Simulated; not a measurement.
# Cs2SrCaF6 (Ca on 50 % of the Sr sites, one arrangement): spectral function in the small cell's zone, part 2 of 3

Aim: the bands of Cs2SrCaF6 (Ca on 50 % of the Sr sites, one arrangement) unfolded onto the small cell's zone, to see what the second element does to them. Spin–orbit coupling is left out of the bands unless a step names it.

DFT, PBE, plane-wave PAW, default files, scalar-relativistic.

So far: Set-up; Relaxation.

The structure was built from a prototype and need not be the compound's stable phase.

### 3. Effective bands

The supercell folds the bands of 4 small cells together. Projecting each state on the small cell's wave vectors undoes that and gives the initial-state part of what angle-resolved photoemission maps, without matrix elements.

Contents of input.yaml:

```yaml
crystal:
  lattice:
    - [4.6115495225, -4.6115495225, -4.6115495225]
    - [-4.6115495225, 4.6115495225, -4.6115495225]
    - [4.6115495225, 4.6115495225, 4.6115495225]
  atoms:
    - { symbol: Cs, position: [0.5, 0.5, 0.0] }
    - { symbol: Cs, position: [0.0, 0.0, 0.0] }
    - { symbol: Cs, position: [0.0, 0.5, 0.5] }
    - { symbol: Cs, position: [0.5, 0.0, 0.5] }
    - { symbol: Ca, position: [0.5, 0.5, 0.5] }
    - { symbol: Ca, position: [0.0, 0.0, 0.5] }
    - { symbol: Sr, position: [0.0, 0.5, 0.0] }
    - { symbol: Sr, position: [0.5, 0.0, 0.0] }
    - { symbol: F, position: [0.75, 0.75, 0.5] }
    - { symbol: F, position: [0.25, 0.25, 0.5] }
    - { symbol: F, position: [0.25, 0.75, 0.0] }
    - { symbol: F, position: [0.75, 0.25, 0.0] }
    - { symbol: F, position: [0.5, 0.2581638057, 0.2581638057] }
    - { symbol: F, position: [0.0, 0.7581638057, 0.2581638057] }
    - { symbol: F, position: [0.0, 0.2418361943, 0.7418361943] }
    - { symbol: F, position: [0.5, 0.7418361943, 0.7418361943] }
    - { symbol: F, position: [0.2581638057, 0.5, 0.2581638057] }
    - { symbol: F, position: [0.7581638057, 0.0, 0.2581638057] }
    - { symbol: F, position: [0.7418361943, 0.5, 0.7418361943] }
    - { symbol: F, position: [0.2418361943, 0.0, 0.7418361943] }
kpoints:
  mp_grid: { grid: [4, 4, 4] }
scf:
  occupations: { method: fermi_dirac, width: 0.02 }
  n_extra_bands: 20
hamiltonian:
  xc: pbe
  pseudopotentials: { kind: paw }
output:
  forces: true
  stress: true
  efg: { contact_densities: true }
  dos:
    projected:
      site_lists:
        Cs1: [0, 1, 2, 3]
        Ca5: [4, 5]
        Sr7: [6, 7]
        F9: [8, 9]
        F11: [10, 11]
        F13: [12, 13, 14, 15, 16, 17, 18, 19]
    de: 0.05
    e_range: [-30, 12]
    method: { smearing: { sigma: 0.1, scheme: gaussian } }
  eigenstates:
    kpoints:
      - [0.0, 0.0, 0.0]
      - [-0.08333333, 0.08333333, 0.08333333]
      - [-0.16666667, 0.16666667, 0.16666667]
      - [-0.25, 0.25, 0.25]
      - [-0.33333333, 0.33333333, 0.33333333]
      - [-0.41666667, 0.41666667, 0.41666667]
      # [... 32 more points ...]
      - [-0.16666667, -0.16666667, 0.16666667]
      - [-0.08333333, -0.08333333, 0.08333333]
    e_range: [-12.0, 8.0]
    unfold: { supercell_matrix: [[1, -1, -1], [-1, 1, -1], [1, 1, 1]] }
```

Run with:

```console
dft run input.yaml --threads 4 --pin off --max-ram 12288MiB --backend cpu --events-out ev --progress --plain --runs-dir out
```

Numbers of over 12 decimals in the logs are rounded to 6 here.

The program printed:

```text
[...]
Sr, Cs: output.efg is read without spin–orbit coupling, which moves field gradients at and beside such atoms by some per cent and up to a factor of two; PAW files take it under magnetization.noncollinear and magnetization.spin_orbit
[...]
Crystal: 20 atoms, lattice volume = 392.284 Å³
Basis set: ecut = 420 eV, 7707 PW (Γ), exchange–correlation on 108×108×108 points (8 copies of the dense FFT grid, shifted against one another)
Bands: 100, of which v1, the nominal top of the filled ones, is band 80 counted from 1 (79 counted from 0)
Symmetry: 32 space group operations
[...]
k-points: 13 of 64
[...]
SCF iter   1: F=—  HF=-43140.760783 eV  |F-HF|=—  |Δ(HF+E_count)|=         —  Δρ=5.43e-4  dr2=1.13e-3  ethr=1.77e-3  ⟨swp⟩=11.1  Hψ=7133  notcnv=0  defer=14
[...]
SCF iter   7: F=-43140.772759 eV  HF=-43140.772759 eV  |F-HF|=1.02e-8  |Δ(HF+E_count)|=   4.10e-7  Δρ=3.40e-6  dr2=4.81e-8  ethr=6.25e-11  ⟨swp⟩=11.3  Hψ=7658  notcnv=0
SCF 1 converged in 7 iterations: F = -43140.772759 eV  dr2 = 4.81e-8
[...]
NSCF: frozen V_eff on 40 k-points
SCF converged after 7 iterations
Free energy (F): -43140.772759 eV
[...]
Internal energy: -43140.772759 eV  (E = F + TS)
E sigma→0 (E₀):  -43140.772759 eV
Fermi energy:    6.079736 eV
[...]
--- Forces (eV/Å), atoms counted from 1 ---
  atom   1  Cs     0.00000000    -0.00000000    -0.00000000
  atom   2  Cs     0.00000000    -0.00000000    -0.00000000
  atom   3  Cs     0.00000000     0.00000000     0.00000000
  atom   4  Cs     0.00000000     0.00000000     0.00000000
  atom   5  Ca     0.00000000     0.00000000    -0.00000000
  atom   6  Ca     0.00000000     0.00000000    -0.00000000
  atom   7  Sr    -0.00000000    -0.00000000    -0.00000000
  atom   8  Sr    -0.00000000    -0.00000000     0.00000000
  atom   9  F     -0.00000000    -0.00000000     0.00000000
  atom  10  F     -0.00000000    -0.00000000     0.00000000
  atom  11  F      0.00000000     0.00000000     0.00000000
  atom  12  F      0.00000000     0.00000000     0.00000000
  atom  13  F      0.00000000    -0.00891547    -0.00000000
  atom  14  F      0.00000000    -0.00891547     0.00000000
  atom  15  F     -0.00000000     0.00891547     0.00000000
  atom  16  F      0.00000000     0.00891547     0.00000000
  atom  17  F     -0.00891547     0.00000000     0.00000000
  atom  18  F     -0.00891547     0.00000000     0.00000000
  atom  19  F      0.00891547    -0.00000000     0.00000000
  atom  20  F      0.00891547    -0.00000000    -0.00000000
  max |Σ_I F_I| component: 3.47e-18 eV/Å
--- Stress (GPa, compression-positive) ---
        2.710863      -0.000000      -0.000000
        0.000000       2.710863       0.000000
       -0.000000       0.000000       3.196034
  P = ⅓ Tr σ = 2.8726 GPa (28.726 kbar)
--- PAW observables at the nuclei: V_zz in 10²¹ V/m², potentials from the cell's mean, atoms counted from 1 ---
  atom   1  Cs V_zz =    -2.259421   η = 0.9563   by run symmetry: allowed
            electrostatic potential = -9374.395239 V   contact ρ = 1900600.540109 e/Å³
  atom   2  Cs V_zz =    -2.259421   η = 0.9563   by run symmetry: allowed
            electrostatic potential = -9374.395239 V   contact ρ = 1900600.540109 e/Å³
  atom   3  Cs V_zz =    -2.259421   η = 0.9563   by run symmetry: allowed
            electrostatic potential = -9374.395239 V   contact ρ = 1900600.540109 e/Å³
  atom   4  Cs V_zz =    -2.259421   η = 0.9563   by run symmetry: allowed
            electrostatic potential = -9374.395239 V   contact ρ = 1900600.540109 e/Å³
  atom   5  Ca V_zz =    +1.515354   η = 0.0000   by run symmetry: allowed
            electrostatic potential = -2215.259508 V   contact ρ = 41252.912426 e/Å³
  atom   6  Ca V_zz =    +1.515354   η = 0.0000   by run symmetry: allowed
            electrostatic potential = -2215.259508 V   contact ρ = 41252.912426 e/Å³
  atom   7  Sr V_zz =    -3.508967   η = 0.0000   by run symmetry: allowed
            electrostatic potential = -5508.936044 V   contact ρ = 401064.044791 e/Å³
  atom   8  Sr V_zz =    -3.508967   η = 0.0000   by run symmetry: allowed
            electrostatic potential = -5508.936044 V   contact ρ = 401064.044791 e/Å³
  atom   9  F  V_zz =    +1.610302   η = 0.0000   by run symmetry: allowed
            electrostatic potential = -738.906601 V   contact ρ = 3126.860861 e/Å³
  atom  10  F  V_zz =    +1.610302   η = 0.0000   by run symmetry: allowed
            electrostatic potential = -738.906601 V   contact ρ = 3126.860861 e/Å³
  atom  11  F  V_zz =    -1.026021   η = 0.0000   by run symmetry: allowed
            electrostatic potential = -738.631810 V   contact ρ = 3126.978985 e/Å³
  atom  12  F  V_zz =    -1.026021   η = 0.0000   by run symmetry: allowed
            electrostatic potential = -738.631810 V   contact ρ = 3126.978985 e/Å³
  atom  13  F  V_zz =    +0.432405   η = 0.0503   by run symmetry: allowed
            electrostatic potential = -738.761086 V   contact ρ = 3126.892815 e/Å³
  atom  14  F  V_zz =    +0.432405   η = 0.0503   by run symmetry: allowed
            electrostatic potential = -738.761086 V   contact ρ = 3126.892815 e/Å³
  atom  15  F  V_zz =    +0.432405   η = 0.0503   by run symmetry: allowed
            electrostatic potential = -738.761086 V   contact ρ = 3126.892815 e/Å³
  atom  16  F  V_zz =    +0.432405   η = 0.0503   by run symmetry: allowed
            electrostatic potential = -738.761086 V   contact ρ = 3126.892815 e/Å³
  atom  17  F  V_zz =    +0.432405   η = 0.0503   by run symmetry: allowed
            electrostatic potential = -738.761086 V   contact ρ = 3126.892815 e/Å³
  atom  18  F  V_zz =    +0.432405   η = 0.0503   by run symmetry: allowed
            electrostatic potential = -738.761086 V   contact ρ = 3126.892815 e/Å³
  atom  19  F  V_zz =    +0.432405   η = 0.0503   by run symmetry: allowed
            electrostatic potential = -738.761086 V   contact ρ = 3126.892815 e/Å³
  atom  20  F  V_zz =    +0.432405   η = 0.0503   by run symmetry: allowed
            electrostatic potential = -738.761086 V   contact ρ = 3126.892815 e/Å³
--- Band table (eV; the first three rows and the last of 13) ---
  k-point 0: bands = [... 76 lower, 2.6181, 2.6181, 2.6371, 2.6371, 9.4462, 10.5777, 10.5793, 11.0547, ... 16 higher]
  k-point 1: bands = [... 76 lower, 2.5285, 2.6051, 2.6096, 2.6205, 9.8917, 10.8327, 10.9288, 11.2104, ... 16 higher]
  k-point 2: bands = [... 76 lower, 2.4852, 2.5777, 2.5875, 2.6216, 10.7284, 10.9062, 11.2953, 11.3906, ... 16 higher]
  k-point 12: bands = [... 76 lower, 2.4935, 2.5716, 2.6525, 2.6525, 11.0072, 11.0402, 11.0402, 11.4053, ... 16 higher]
```

The job ended after 55 s (4 threads of Arm Neoverse V1, shared host; peak memory 1.7 GiB; 3.6 min of CPU time).

In the SCF lines HF is the Harris–Foulkes energy and dr2 the Hartree energy of the density residual, in eV; the loop may stop once dr2 is under the threshold and the program's other checks hold. Hψ counts applications of the Hamiltonian.

This step gave:

- pressure: 2.873 GPa
- gap on the k-mesh: 6.794 eV
- zero of energy: valence-band maximum
- share of occupied states in no projected shell: 0.0078 of the occupied states in the window

A(k,E), total over k along the path and E. Zero: valence-band maximum.

Values in eV⁻¹, 12 rows by 16 columns, each cell a mean:
```
2.0 2.8 2.6 2.7 2.5 2.6 2.3 2.1 2.9 2.1 2.0 2.0 2.6 2.1 2.2 2.5
1.8 0.8 0.2 0.1 0.1 0.3 1.4 1.6 0.4 0.1 0.1 0.1 0.1 0.1 0.1 0.1
0.1 0.0 0.0 0.0 0.0 0.0 0.1 0.1 0.0 0.0 0.0 0.0 0.0 0.0 0.0 0.0
0.0 0.0 0.0 0.0 0.0 0.0 0.0 0.0 0.0 0.0 0.0 0.0 0.0 0.0 0.0 0.0
0.0 0.0 0.0 0.0 0.0 0.0 0.0 0.0 0.0 0.0 0.0 0.0 0.0 0.0 0.0 0.0
0.1 0.1 0.1 0.1 0.1 0.1 0.1 0.1 0.1 0.1 0.1 0.1 0.1 0.1 0.1 0.1
5.4 4.4 4.0 3.5 3.4 3.8 5.1 5.3 4.3 3.2 3.4 3.3 3.7 3.7 3.3 3.4
0.5 1.2 1.6 2.1 2.3 1.9 0.6 0.5 1.5 2.5 2.4 2.4 1.9 1.9 2.6 2.4
0.1 0.1 0.1 0.1 0.1 0.1 0.1 0.1 0.1 0.1 0.1 0.1 0.1 0.1 0.1 0.1
2.1 1.8 1.8 2.0 2.0 1.9 2.0 2.1 1.8 1.9 1.9 1.9 1.9 1.8 1.9 1.9
0.0 0.0 0.0 0.1 0.1 0.1 0.0 0.0 0.1 0.1 0.1 0.1 0.1 0.1 0.1 0.1
0.0 0.0 0.0 0.0 0.0 0.0 0.0 0.0 0.0 0.0 0.0 0.0 0.0 0.0 0.0 0.0
```
Columns: k along the path (Å⁻¹) from 0 to 5.15 (not evenly spaced); rows upwards: E (eV) from -8.27 to 9.70.

Peaks of A(k,E) at the labelled points: for each region the eleven nearest the zero at most, each over 6 % of that point's highest, and the highest may be left out; weight and spread sum the levels within three half widths or 0.3 eV, so near peaks share levels. Peaks of the spectral function:

| point | weight on | E (eV) | A (1/eV) | weight near the peak | rms spread of levels (eV) |
| --- | --- | --- | --- | --- | --- |
| Γ | total | -4.53 | 11.72 | 2.997 | 0.028 |
| Γ | total | -0.47 | 15.51 | 6.571 | 0.121 |
| Γ | total | -0.27 | 9.319 | 7.503 | 0.188 |
| Γ | total | -0.07 | 8.729 | 3.887 | 0.109 |
| Γ | total | 6.79 | 3.983 | 0.991 | 0 |
| Γ | total | 7.93 | 8.095 | 1.992 | 0.001 |
| Γ | total | 8.63 | 9.692 | 2.764 | 0.034 |
| Γ | total | 9.11 | 1.173 | 0.23 | 0.022 |
| X | total | -4.45 | 8.16 | 3 | 0.091 |
| X | total | -1.43 | 2.85 | 1 | 0.066 |
| X | total | -1.31 | 2.939 | 1 | 0.066 |
| X | total | -0.81 | 7.916 | 3.5 | 0.112 |
| X | total | -0.69 | 7.92 | 6 | 0.153 |
| X | total | -0.47 | 12.04 | 4.5 | 0.099 |
| X | total | -0.17 | 8.925 | 3.5 | 0.141 |
| X | total | 8.39 | 4.179 | 1 | - |
| X | total | 8.81 | 4.253 | 1 | 0 |
| X | total | 9.25 | 4.303 | 1 | 0 |
| M | total | -4.75 | 7.948 | 2.003 | 0.035 |
| M | total | -4.33 | 4.274 | 1.05 | 0.04 |
| M | total | -1.47 | 5.252 | 2.854 | 0.083 |
| M | total | -1.31 | 8.496 | 2.854 | 0.083 |
| M | total | -0.73 | 8.991 | 3.071 | 0.085 |
| M | total | -0.09 | 7.619 | 3.113 | 0.092 |
| M | total | 8.53 | 4.666 | 1.236 | 0.036 |
| M | total | 9.15 | 10.4 | 2.77 | 0.021 |
| R | total | -4.93 | 11.86 | 2.98 | 0.006 |
| R | total | -1.53 | 4.952 | 2.327 | 0.132 |
| R | total | -1.31 | 4.73 | 2.364 | 0.175 |
| R | total | -1.07 | 3.294 | 1.482 | 0.116 |
| R | total | -0.73 | 8.01 | 3.395 | 0.113 |
| R | total | -0.47 | 5.448 | 3.528 | 0.137 |
| R | total | -0.01 | 9.042 | 2.767 | 0.056 |
| R | total | 8.77 | 11.26 | 2.907 | 0.013 |

Edge weights, by row:

| state (among the solved points) | E (eV) | k1 | k2 | k3 | weight |
| --- | --- | --- | --- | --- | --- |
| valence top | 0 | 0.5 | 0.5 | 0.5 | 0.829 |
| valence top | 0 | 0 | 0 | 0.5 | 0.171 |
| conduction bottom | 6.794 | 0 | 0 | 0 | 0.991 |

The DOS has structure finer than the step of the table below, so its rows give means over 1 eV, whole bins alone (the curve runs from -21.3 to 9.15 eV). Peaks (eV: height): total -19.4: 46.7, -11.8: 45.8, -4.6: 53.7, -0.6: 71.9; F 2p -0.6: 68.0; Cs 5p -4.5: 50.9; Sr 4p -11.8: 43.3; Cs 6p* -0.6: 2.43.

* holds the states left over by the projection beside any projected weight of its own, shared among the starred shells. Table of DOS by E, zero at the valence-band maximum; means over each step; 7 of 15 lines; values in states/eV/cell:

| E (eV) | total | F 2p | Cs 5p | Sr 4p | Cs 6p* | Cs 6s | Sr 5p |
| --- | --- | --- | --- | --- | --- | --- | --- |
| -20 | 3.20 | 0.00236 | 0.00268 | 0.0731 | 0 | 0.0540 | 0 |
| -19 | 20.8 | 0.0137 | 0.0127 | 0.153 | 0 | 0.220 | 0 |
| -18 | 7.38 | 0.0172 | 8.2e-4 | 1.2e-4 | 0 | 0.104 | 0 |
| -17 | 1.95 | 0.0264 | 1.3e-4 | 5.3e-4 | 0 | 0.00813 | 0 |
| -16 | 10.7 | 0.141 | 2.9e-4 | 0.0294 | 0 | 4.3e-4 | 0 |
| -15 | 0 | 0 | 0 | 0 | 0 | 0 | 0 |
| -14 | 0 | 0 | 0 | 0 | 0 | 0 | 0 |
| -13 | 8.0e-4 | 0 | 0 | 7.5e-4 | 0 | 0 | 0 |
| -12 | 11.2 | 0.366 | 0.00439 | 10.6 | 0.00130 | 0.0117 | 0 |
| -11 | 0.794 | 0.00613 | 2.7e-4 | 0.749 | 1.4e-4 | 0.00151 | 0 |
| -10 | 0 | 0 | 0 | 0 | 0 | 0 | 0 |
| -9 | 0 | 0 | 0 | 0 | 0 | 0 | 0 |
| -8 | 0 | 0 | 0 | 0 | 0 | 0 | 0 |
| -7 | 0 | 0 | 0 | 0 | 0 | 0 | 0 |
| -6 | 0 | 0 | 0 | 0 | 0 | 0 | 0 |
| -5 | 17.5 | 0.772 | 16.5 | 0 | 0.00696 | 0.0646 | 0.0121 |
| -4 | 6.52 | 0.171 | 6.28 | 0 | 0.00185 | 0.0345 | 0.00243 |
| -3 | 0 | 0 | 0 | 0 | 0 | 0 | 0 |
| -2 | 1.36 | 1.27 | 0 | 0 | 0.0182 | 5.4e-4 | 0.00356 |
| -1 | 41.3 | 38.9 | 0 | 0 | 1.07 | 0.289 | 0.206 |
| 0 | 29.3 | 28.4 | 0 | 0 | 0.501 | 0.0488 | 0.167 |
| 1 | 0 | 0 | 0 | 0 | 0 | 0 | 0 |
| 2 | 0 | 0 | 0 | 0 | 0 | 0 | 0 |
| 3 | 0 | 0 | 0 | 0 | 0 | 0 | 0 |
| 4 | 0 | 0 | 0 | 0 | 0 | 0 | 0 |
| 5 | 0 | 0 | 0 | 0 | 0 | 0 | 0 |
| 6 | 0 | 0 | 0 | 0 | 0 | 1.7e-5 | 0 |
| 7 | 0.450 | 0.00947 | 0 | 0 | 0.0106 | 0.286 | 6.0e-4 |
| 8 | 3.52 | 0.113 | 0 | 0 | 0.786 | 1.30 | 0.00703 |

This run's widths, added to any smearing of the DOS itself: Gaussian 0.45 eV, Lorentzian 0.2 eV plus 0.03 an eV of depth. Intensity against binding energy, zero at the valence-band maximum; values in % of the maximum within 13 eV:

| binding energy (eV) | 21.2 eV | 60 eV | 1486.7 eV | 8047.8 eV | 9251.7 eV |
| --- | --- | --- | --- | --- | --- |
| -1 | 2.33 | 2.20 | 0.828 | 0.276 | 0.269 |
| 0 | 51.1 | 51.2 | 13.1 | 1.32 | 1.17 |
| 1 | 66.4 | 66.1 | 17.4 | 2.12 | 1.93 |
| 2 | 5.63 | 4.97 | 2.24 | 1.03 | 1.01 |
| 3 | 2.93 | 1.10 | 2.63 | 2.33 | 2.32 |
| 4 | 21.2 | 1.78 | 23.3 | 23.2 | 23.2 |
| 5 | 45.5 | 3.47 | 50.3 | 50.2 | 50.2 |
| 6 | 2.90 | 0.379 | 3.44 | 3.23 | 3.23 |
| 7 | 0.984 | 0.208 | 1.49 | 1.23 | 1.23 |
| 8 | 0.512 | 0.160 | 1.21 | 0.861 | 0.849 |
| 9 | 0.319 | 0.152 | 1.47 | 0.914 | 0.892 |
| 10 | 0.220 | 0.197 | 2.72 | 1.54 | 1.49 |
| 11 | - | 0.643 | 12.7 | 6.90 | 6.57 |
| 12 | - | 2.64 | 54.8 | 29.5 | 28.0 |
| 13 | - | 0.396 | 6.76 | 3.64 | 3.49 |
| 14 | - | 0.264 | 3.53 | 1.82 | 1.78 |
| 15 | - | 0.460 | 5.68 | 2.44 | 2.41 |
| 16 | - | 2.61 | 31.9 | 9.19 | 8.73 |
| 17 | - | 1.64 | 24.6 | 18.8 | 19.6 |
| 18 | - | 1.84 | 30.0 | 33.2 | 35.2 |
| 19 | - | 7.54 | 67.6 | 27.0 | 26.0 |
| 20 | - | 3.27 | 29.3 | 11.4 | 10.9 |
| 21 | - | 0.648 | 5.99 | 2.61 | 2.55 |

Maxima picked by a test of local sharpness, so broad peaks and shoulders can be missing; peaks within 0.45 eV of a curve's cut are left out. Valence peaks, by row:

| photon energy (eV) | binding energy (eV) | height (% of the maximum within 13 eV) | main shell | its share (%) |
| --- | --- | --- | --- | --- |
| 21.2 | 4.623 | 90.34 | Cs 5p | 97.62 |
| 21.2 | 0.5227 | 100 | F 2p | 98.5 |
| 60 | 19.27 | 8.903 | F 2s | 95.5 |
| 60 | 4.623 | 6.373 | Cs 5p | 65.4 |
| 60 | 0.5227 | 100 | F 2p | 99.66 |
| 1487 | 19.27 | 79.07 | F 2s | 91.55 |
| 1487 | 17.67 | 36.03 | Cs 5s | 72.12 |
| 1487 | 16.32 | 41.96 | Ca 3p | 79.07 |
| 1487 | 11.82 | 60.84 | Sr 4p | 96.61 |
| 1487 | 4.623 | 100 | Cs 5p | 98.79 |
| 1487 | 0.5227 | 25.56 | F 2p | 95.5 |
| 8048 | 19.27 | 30.18 | F 2s | 84.82 |
| 8048 | 17.67 | 46.09 | Cs 5s | 93.11 |
| 8048 | 11.82 | 32.79 | Sr 4p | 97.29 |
| 8048 | 4.623 | 100 | Cs 5p | 99.57 |
| 9252 | 19.22 | 28.89 | F 2s | 83.14 |
| 9252 | 17.67 | 49.23 | Cs 5s | 93.96 |
| 9252 | 11.82 | 31.11 | Sr 4p | 97.2 |
| 9252 | 4.623 | 100 | Cs 5p | 99.57 |

(Part 2 of 3 ends here.)

[Logs are printed without paths, hosts, clocks, repeated set-up lines and the standing remarks that a program may print on its own settings, such as how far it seeks lower states.]

[Hosts, paths, dates, database ids (printed as entryN), source tags and the programs' standing remarks are cut or masked in the printed files.]

[Maps of the electrostatic potential energy from the program leave out the sawtooth potential of an applied field or a dipole correction, so their vacuum need not be flat; work functions include it.]
